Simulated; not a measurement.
Computed results, one entry a study.

```json
{"subject": "A hypothetical structure for HfScB2", "lattice_ang": [[3.4476, -0.0, 0.0], [-0.0, 3.4476, 0.0], [0.0, 0.0, 4.8814]], "atoms": [["Hf", 0.5, 0.5, 0.0], ["Sc", 0.0, 1.0, 0.5], ["B", 0.5, 0.5, 0.5], ["B", 1.0, 1.0, 0.0]], "method": "DFT, PBE, plane-wave PAW, files of the set soft_1, scalar-relativistic, no spin, cell and ions relaxed at zero pressure; PAW set soft_1 (and 1 further level or step)", "program": "unnamed code", "settings_of_one_run": "cutoff 420 eV, 8×8×6 k-mesh, Fermi-Dirac occupations, smearing width 0.05 eV, PAW set soft 1", "cost": "2 runs, 11 s in all on 4 threads of Arm Neoverse V2, shared host (the runs of this entry)", "notes": "Bands cross the Fermi level, so it is a metal or semimetal at this level. The electron count is odd, which forces that without spin polarisation or a larger cell. Spin-orbit coupling is left out, which can matter for elements this heavy.", "results": {"space_group_relaxed": "P4/mmm", "conventional_cell": "a = 3.448, b = 3.448, c = 4.881 Å; α = 90.0°, β = 90.0°, γ = 90.0°", "volume_per_atom": "14.50 Å³ (guess 11.74)"}}
```

[Logs are printed without paths, hosts, clocks, repeated set-up lines and the standing remarks that a program may print on its own settings, such as how far it seeks lower states.]

[Hosts, paths, dates, database ids (printed as entryN), source tags and the programs' standing remarks are cut or masked in the printed files.]
